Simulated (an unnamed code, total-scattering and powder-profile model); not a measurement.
## Local structure from G(r)

The sample is crystalline BaTi2V2O. Simulated PDF in the usual small-box form: Gaussian pair peaks weighted by bi bj/⟨b⟩² (atomic numbers for X-rays), the baseline −4πρ₀r, resolution damping and a Fourier cut at Qmax. Settings: X-ray weights (bi = Z), Uiso Ba 0.0066, V 0.0067, Ti 0.0072, O 0.0095 Å², Qmax 40 Å⁻¹, Qdamp 0.02 Å⁻¹, Qbroad 0.02 Å⁻¹, δ₂ 2 Å², r up to 12.0 Å.

```text
 0.90  -0.60   1.00  -0.67   1.10  -0.73   1.20  -0.80
 1.30  -0.87   1.40  -0.94   1.50  -1.00   1.60  -1.07
 1.70  -1.14   1.80  -1.20   1.90  -1.23   2.00  -1.06
 2.10  -0.75   2.20  -0.94   2.30  -1.38   2.40  -1.53
 2.50  -1.12   2.60   0.38   2.70   1.23   2.80   0.01
 2.90  -0.52   3.00  -0.10   3.10  -0.16   3.20   0.87
 3.30   3.83   3.40   4.00   3.50   0.79   3.60  -0.32
 3.70   1.55   3.80   2.11   3.90  -0.22   4.00  -1.87
 4.10  -1.13   4.20   1.06   4.30   1.34   4.40  -0.91
 4.50  -2.52   4.60  -2.82   4.70  -2.66   4.80  -2.29
 4.90  -1.01   5.00   1.00   5.10   1.36   5.20   0.08
 5.30  -0.89   5.40  -1.03   5.50   0.78   5.60   4.41
 5.70   4.96   5.80   1.29   5.90  -0.96   6.00  -0.60
 6.10  -0.70   6.20  -1.65   6.30  -2.59   6.40  -2.80
 6.50  -1.42   6.60   0.59   6.70   1.96   6.80   3.67
 6.90   4.44   7.00   2.22   7.10  -0.62   7.20  -2.68
 7.30  -3.62   7.40  -2.43   7.50  -0.26   7.60  -0.28
 7.70  -1.59   7.80  -1.69   7.90  -1.89   8.00  -2.19
 8.10   0.39   8.20   5.03   8.30   5.53   8.40   1.69
 8.50  -0.29   8.60   0.05   8.70  -0.49   8.80  -1.52
 8.90  -0.94   9.00   0.49   9.10   1.94   9.20   2.51
 9.30   1.44   9.40   0.35   9.50   0.21   9.60  -1.18
 9.70  -3.58   9.80  -4.08   9.90  -2.75  10.00  -1.18
10.10   0.47  10.20   1.43  10.30   0.54  10.40   0.04
10.50   0.43  10.60  -0.72  10.70  -2.11  10.80  -1.35
10.90   1.31  11.00   3.35  11.10   2.50  11.20   1.18
11.30   2.29  11.40   2.50  11.50  -0.13  11.60  -1.95
11.70  -0.90  11.80   1.93
```
(pairs of r in Å and G in Å⁻²)

**Question.** Assign the peaks at low r and give the coordination.

| maximum (Å) | G (Å⁻²) | heaviest pairs near it |
| --- | --- | --- |
| 2.12 | -0.7 | Ti–O 2.130 Å, 2 per Ti on average |
| 2.69 | 1.3 | V–Ti 2.685 Å, 4 per V on average |
| 3.35 | 4.6 | Ba–V 3.354 Å, 8 per Ba on average |
| 3.77 | 2.3 | Ba–Ti 3.769 Å, 8 per Ba on average |
| 4.26 | 1.6 | Ba–Ba 4.261 Å, 4 per Ba on average; V–V 4.261 Å, 4 per V on average; Ti–Ti 4.261 Å, 4 per Ti on average |

Weights bi bj/⟨b⟩² an atom pair: Ba–Ba 4.76, Ba–V 1.96, Ba–Ti 1.87, Ba–O 0.68, V–V 0.80, V–Ti 0.77, V–O 0.28, Ti–Ti 0.73, Ti–O 0.27, O–O 0.10.

Further pairs under 3.3 Å, not among the heaviest above: V–V 2.949 Å, 1 per V; Ti–Ti 3.013 Å, 4 per Ti; Ba–O 3.110 Å, 2 per Ba; V–V 3.270 Å, 1 per V.

Some elements scatter nearly alike (V and Ti), so their split among the neighbours comes from the model, not from G(r).

Below the shortest distance G follows −4πρ₀r with ρ₀ = 0.0531 Å⁻³, a slope of -0.668 Å⁻³. The cut at Qmax adds ripples of period 2π/Qmax = 0.16 Å.

The structure:

Space group P4/mmm (no. 123), a = 4.2606 Å, c = 6.2193 Å.

```csv
site,atom,x,y,z
1d,Ba,1/2,1/2,1/2
2g,V,0,0,0.7371
2f,Ti,1/2,0,0
1c,O,1/2,1/2,0
```

A made-up structure: cell and coordinates come from a PBE relaxation of a made-up starting structure.

The run (unnamed code, cell relaxation, PBE, spin-polarised, BaTi2V2O, 6 atoms, k-mesh 7×7×4, cutoff 420 eV) took 64 s on 4 threads of Arm Neoverse V1, shared host.

[Logs are printed without paths, hosts, clocks, repeated set-up lines and the standing remarks that a program may print on its own settings, such as how far it seeks lower states.]

[A formula made up here can match a known compound.]
